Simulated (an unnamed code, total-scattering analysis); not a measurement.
**A molecular-dynamics model of aqueous MgCl2 and its diffraction**

Aim: the structure of aqueous MgCl2 at 330 K, and the X-ray and neutron patterns it would give.

Method: ab initio molecular dynamics with the unnamed code (revPBE-D3(BJ), plane waves, PAW default files, Langevin thermostat, no spin, fixed volume, H with the mass of D). Composition: 30 H2O, 2 Mg2+ and 4 Cl-; O 31.2, H 62.5, Mg 2.1, Cl 4.2 atom %; 96 atoms. The average runs over 0.79 ps of 96 atoms, so shells between rare elements are rough. Mean temperature 334 K, largest m.s.d. 0.87 Å², energy drift -2 meV an atom (last third less first, no steady trend), Langevin friction 10 ps⁻¹; the first quarter of the run is discarded. Start: last frame of a classical run of this cell at the same density and temperature. So short a stretch relaxes bonds and nearest shells but still remembers its start.

## The run

The step of 1 fs has to resolve the fastest vibration, that of H (given the mass of D, which leaves classical structure unchanged and allows a longer step). The volume is fixed, since the run is too short for a cell to find its own; the mean pressure then hints how far the functional is from its own density, with errors up to a few GPa from cell size, k-points and loose SCF steps (the program warns of the last). One k-point, Γ, is the usual economy for a cell of this size. Smeared occupations keep the forces smooth should levels come near the Fermi energy. A dispersion term is added because semilocal functionals bind large anions and molecules too weakly, which shows as excess pressure at a given density. A Langevin thermostat samples the right structure once equilibrated, but its friction lowers diffusion.

The input, input.yaml:

```yaml
crystal:
  lattice:
    - [9.9825, 0.0, 0.0]
    - [0.0, 9.9825, 0.0]
    - [0.0, 0.0, 9.9825]
  atoms:
    - { symbol: O, position: [0.3009, 0.0516, 0.8121] }
    - { symbol: H, position: [0.2118, 0.0974, 0.8091] }
    - { symbol: H, position: [0.3738, 0.1201, 0.8075] }
    - { symbol: O, position: [0.4756, 0.7204, 0.4303] }
[... 90 atom lines left out ...]
    - { symbol: Cl, position: [0.1303, 0.3363, 0.1021] }
    - { symbol: Cl, position: [0.76, 0.219, 0.8153] }
kpoints:
  mp_grid: { grid: [1, 1, 1] }
scf:
  occupations: { method: fermi_dirac, width: 0.0284 }
hamiltonian:
  xc: revpbe
  pseudopotentials: { kind: paw }
  dispersion: d3bj
output:
  forces: true
  stress: true
md:
  timestep: 1.0
  n_steps: 1046
  ensemble: nvt_langevin
  temperature: 330.0
  initial_velocities: maxwell_boltzmann
  seed: 7
  masses: [{ species: H, mass: 2.014 }]
```

```console
$ dft run input.yaml --threads 4 --pin off --max-ram 10240MiB --backend cpu --events-out ev --progress --plain --runs-dir out
```

```text
Warning: md: disabling space-group detection — thermal motion breaks the input geometry's symmetry, so no spatial operation reduces the k-mesh or symmetrises the density; time reversal is kept, so that k and −k are [...]
Warning: output.stress: scf.convergence.dr2_threshold = 9.6e-8 eV (the default of an md: trajectory) is looser than the 9.6e-9 eV advised for a printed stress (1e-10 eV for each atom of the cell: 96). What an SCF [...]
Warning: RAYON_NUM_THREADS=4 ignored (pool sized by the plan → 4); use --threads N
Engine: dft, aarch64-unknown-linux-gnu
Pseudopotential: O, paw, valence charge 6, recommended cutoff 420 eV (normal), O.paw
Pseudopotential: H, paw, valence charge 1, recommended cutoff 420 eV (normal), H.paw
Pseudopotential: Mg, paw, valence charge 10, recommended cutoff 420 eV (normal), Mg.paw
Pseudopotential: Cl, paw, valence charge 7, recommended cutoff 420 eV (normal), Cl.paw
Functional definition: revPBE
Crystal: 96 atoms, lattice volume = 994.759 Å³
Basis set: ecut = 420 eV, 19549 PW (Γ), exchange–correlation on 144×144×144 points (8 copies of the dense FFT grid, shifted against one another)
Bands: 240, of which v1, the nominal top of the filled ones, is band 144 counted from 1 (143 counted from 0)
k-points: 1
[... other set-up lines, SCF lines and steps between those shown are left out ...]
md step     0: t =     0.00 fs  T =   326.6 K  F+E_penalty+E_count = -26232.48623446 eV  E_kin = 4.052301 eV  P_inst = -0.8265 GPa  (8 SCF iters)
md step     1: t =     1.00 fs  T =   325.1 K  F+E_penalty+E_count = -26232.41508252 eV  E_kin = 4.033610 eV  P_inst = -0.6303 GPa  (8 SCF iters, 3 dispersion substeps)
md step    41: t =    41.00 fs  T =   319.6 K  F+E_penalty+E_count = -26232.57288597 eV  E_kin = 3.966102 eV  P_inst = -0.5645 GPa  (7 SCF iters, 3 dispersion substeps)
md step    82: t =    82.00 fs  T =   298.4 K  F+E_penalty+E_count = -26232.78219110 eV  E_kin = 3.703014 eV  P_inst = -0.3298 GPa  (7 SCF iters, 3 dispersion substeps)
md step   123: t =   123.00 fs  T =   305.7 K  F+E_penalty+E_count = -26232.58379931 eV  E_kin = 3.793662 eV  P_inst = 0.1427 GPa  (6 SCF iters, 3 dispersion substeps)
md step   164: t =   164.00 fs  T =   352.4 K  F+E_penalty+E_count = -26232.71513041 eV  E_kin = 4.372932 eV  P_inst = 0.5099 GPa  (7 SCF iters, 3 dispersion substeps)
md step   205: t =   205.00 fs  T =   328.0 K  F+E_penalty+E_count = -26232.13194406 eV  E_kin = 4.069983 eV  P_inst = 0.5383 GPa  (7 SCF iters, 3 dispersion substeps)
md step   246: t =   246.00 fs  T =   302.2 K  F+E_penalty+E_count = -26232.34012499 eV  E_kin = 3.750264 eV  P_inst = 0.6396 GPa  (7 SCF iters, 3 dispersion substeps)
md step   287: t =   287.00 fs  T =   299.2 K  F+E_penalty+E_count = -26232.32655669 eV  E_kin = 3.712475 eV  P_inst = 0.8941 GPa  (6 SCF iters, 3 dispersion substeps)
md step   328: t =   328.00 fs  T =   298.7 K  F+E_penalty+E_count = -26232.19035132 eV  E_kin = 3.706342 eV  P_inst = 0.8411 GPa  (7 SCF iters, 3 dispersion substeps)
md step   369: t =   369.00 fs  T =   293.7 K  F+E_penalty+E_count = -26232.35009551 eV  E_kin = 3.644138 eV  P_inst = 0.8314 GPa  (7 SCF iters, 3 dispersion substeps)
md step   410: t =   410.00 fs  T =   320.4 K  F+E_penalty+E_count = -26232.33417065 eV  E_kin = 3.976086 eV  P_inst = 1.4661 GPa  (8 SCF iters, 3 dispersion substeps)
md step   451: t =   451.00 fs  T =   282.9 K  F+E_penalty+E_count = -26231.91914374 eV  E_kin = 3.510348 eV  P_inst = 0.7829 GPa  (6 SCF iters, 3 dispersion substeps)
md step   492: t =   492.00 fs  T =   360.2 K  F+E_penalty+E_count = -26232.69279348 eV  E_kin = 4.469744 eV  P_inst = 0.8374 GPa  (7 SCF iters, 3 dispersion substeps)
md step   533: t =   533.00 fs  T =   336.7 K  F+E_penalty+E_count = -26232.13824128 eV  E_kin = 4.177856 eV  P_inst = 0.6461 GPa  (6 SCF iters, 3 dispersion substeps)
md step   574: t =   574.00 fs  T =   352.4 K  F+E_penalty+E_count = -26232.54642161 eV  E_kin = 4.372645 eV  P_inst = 0.6350 GPa  (7 SCF iters, 3 dispersion substeps)
md step   615: t =   615.00 fs  T =   370.0 K  F+E_penalty+E_count = -26232.52585264 eV  E_kin = 4.591273 eV  P_inst = -0.1266 GPa  (7 SCF iters, 3 dispersion substeps)
md step   656: t =   656.00 fs  T =   392.8 K  F+E_penalty+E_count = -26232.63141752 eV  E_kin = 4.874855 eV  P_inst = 0.5329 GPa  (6 SCF iters, 3 dispersion substeps)
md step   697: t =   697.00 fs  T =   319.7 K  F+E_penalty+E_count = -26232.15720903 eV  E_kin = 3.967430 eV  P_inst = 1.4010 GPa  (6 SCF iters, 3 dispersion substeps)
md step   738: t =   738.00 fs  T =   349.7 K  F+E_penalty+E_count = -26232.90671185 eV  E_kin = 4.339595 eV  P_inst = 0.3842 GPa  (7 SCF iters, 3 dispersion substeps)
md step   779: t =   779.00 fs  T =   365.7 K  F+E_penalty+E_count = -26233.23151019 eV  E_kin = 4.537431 eV  P_inst = -0.0186 GPa  (7 SCF iters, 3 dispersion substeps)
md step   820: t =   820.00 fs  T =   329.9 K  F+E_penalty+E_count = -26232.82918096 eV  E_kin = 4.094009 eV  P_inst = 0.0697 GPa  (8 SCF iters, 3 dispersion substeps)
md step   861: t =   861.00 fs  T =   310.9 K  F+E_penalty+E_count = -26232.82701745 eV  E_kin = 3.857691 eV  P_inst = -0.1991 GPa  (6 SCF iters, 3 dispersion substeps)
md step   902: t =   902.00 fs  T =   301.5 K  F+E_penalty+E_count = -26232.23699929 eV  E_kin = 3.741463 eV  P_inst = -0.2755 GPa  (6 SCF iters, 3 dispersion substeps)
md step   943: t =   943.00 fs  T =   314.5 K  F+E_penalty+E_count = -26232.40252068 eV  E_kin = 3.903222 eV  P_inst = -0.4756 GPa  (7 SCF iters, 3 dispersion substeps)
md step   984: t =   984.00 fs  T =   338.4 K  F+E_penalty+E_count = -26232.64725919 eV  E_kin = 4.199006 eV  P_inst = 0.6208 GPa  (6 SCF iters, 3 dispersion substeps)
md step  1025: t =  1025.00 fs  T =   335.6 K  F+E_penalty+E_count = -26232.47848268 eV  E_kin = 4.164938 eV  P_inst = 1.8748 GPa  (6 SCF iters, 3 dispersion substeps)
[... last step's energies and forces left out ...]
--- MD trajectory: 1046 steps, t = 0.0 → 1046.0 fs ---
  final state: T = 363.3 K   F+E_penalty+E_count = -26232.33056690 eV   E_kin = 4.507862 eV
```

Time and hardware: 70 min on 4 threads of Arm Neoverse V1, on a shared host, peak memory 1.1 GiB.

## Analysis

S(Q) is the Faber–Ziman total, Σ ci cj fi fj (Sij − 1)/⟨f⟩² + 1. Below 4 Å⁻¹ the partials are summed on the cell's own reciprocal vectors (from 0.63 Å⁻¹) and folded with a Gaussian of σ = 0.14 Å⁻¹; above it they are transforms of g(r) out to 6.8 Å, tapered over the last 40 %. The fold lowers sharp peaks, and with so few vectors their positions are good to about 0.1 Å⁻¹. X-rays take neutral-atom form factors, neutrons coherent lengths (O 5.8037, H 6.6681, Mg 5.375, Cl 9.5792 fm). Hydrogen is taken as deuterium. G(r) = 4πrρ₀[g(r) − 1] carries the resolution of a Lorch-windowed transform up to 20 Å⁻¹. The patterns are simulated, not measured. The cell is small: beyond half the box only the part of each shell inside it is counted, and low-Q values rest on few vectors. It is averaged over 131 frames.

```csv
T (K),state,density (g/cm³),first clear X-ray maximum (Å⁻¹),its height (X-ray),first clear neutron maximum (Å⁻¹),its height (neutron),Mg–O (Å),O around Mg,Mg–Cl (Å),held,"D over the elements, rough (10⁻⁹ m²/s)"
330,slow,1.220,2.64,1.70,2.23,1.71,2.06,5.00,2.59,"volume, 0.6 GPa mean",-
```

X-ray S(Q):

```tsv
Q (Å⁻¹)	330 K
0.8	-0.69
1.1	-0.34
1.4	-0.36
1.7	0.58
2.0	1.14
2.3	1.44
2.6	1.69
2.9	1.28
3.2	0.97
3.5	0.68
3.8	0.70
4.1	1.01
4.4	1.29
4.7	1.18
5.0	0.89
5.3	0.72
5.6	0.75
5.9	0.91
6.2	1.09
6.5	1.16
6.8	1.10
7.1	1.03
7.4	1.01
7.7	1.00
8.0	0.97
8.3	0.96
8.6	0.97
8.9	0.97
```

At 330 K the maxima of S(Q), Q in Å⁻¹ (height), are X-ray: 2.64 (1.70), 4.46 (1.29), 6.49 (1.16), 9.98 (1.08); neutron: 2.23 (1.71), 4.05 (0.92), 8.44 (1.15), 14.03 (1.08). Its shells:

| pair | first peak (Å) | g there | first minimum (Å) | g there | neighbours | kind | X-ray weight (f = Z) | neutron weight |
| --- | --- | --- | --- | --- | --- | --- | --- | --- |
| O–H | 0.98 | 29.6 | 1.26 | 0.00 | 2.0 H per O, 1.0 O per H | within molecules | 0.19 | 0.36 |
| H–H | 1.56 | 3.4 | 1.84 | 0.09 | 1.0 | within molecules | 0.02 | 0.41 |
| O–Mg | 2.06 | 13.8 | 2.62 | 0.00 | 0.3 Mg per O, 5.0 O per Mg | between molecules | 0.07 | 0.01 |
| H–Cl | 2.18 | 2.8 | 2.82 | 0.47 | 0.3 Cl per H, 5.0 H per Cl | between molecules | 0.05 | 0.08 |
| Mg–Cl | 2.59 | 10.9 | 3.02 | 0.15 | 0.9 Cl per Mg, 0.5 Mg per Cl | between molecules | 0.02 | 0.00 |
| O–O | 2.77 | 2.8 | 3.56 | 0.92 | 5.1 | between molecules | 0.37 | 0.08 |
| O–Cl | 3.15 | 4.0 | 4.08 | 0.47 | 1.2 Cl per O, 8.7 O per Cl | between molecules | 0.21 | 0.03 |

The tapered transform alone would put 1.62 at the X-ray maximum of 2.64 Å⁻¹, where the reciprocal vectors give 1.70; the two routes agree.

**Reading.** Distances within molecules give the sharpest pair functions, and with hydrogen they rule the neutron S(Q) at high Q: O–H 0.98 Å and H–H 1.56 Å (first peaks only). Between molecules or ions, shells with a clear end include O–Mg at 2.06 Å (0.3 Mg per O, 5.0 O per Mg) and Mg–Cl at 2.59 Å (0.9 Cl per Mg, 0.5 Mg per Cl). Mg holds 5.0 O and 0.9 Cl in its first shell, 5.9 in all; contact pairs exchange slowly and may come from the start. On the last frame 88 % of the H on O, N or F point at an acceptor of another molecule or at an anion within hydrogen-bond range (2.35 Å to O, N, F; 2.85 Å to Cl, Br, I).

[Logs are printed without paths, hosts, clocks, repeated set-up lines and the standing remarks that a program may print on its own settings, such as how far it seeks lower states.]
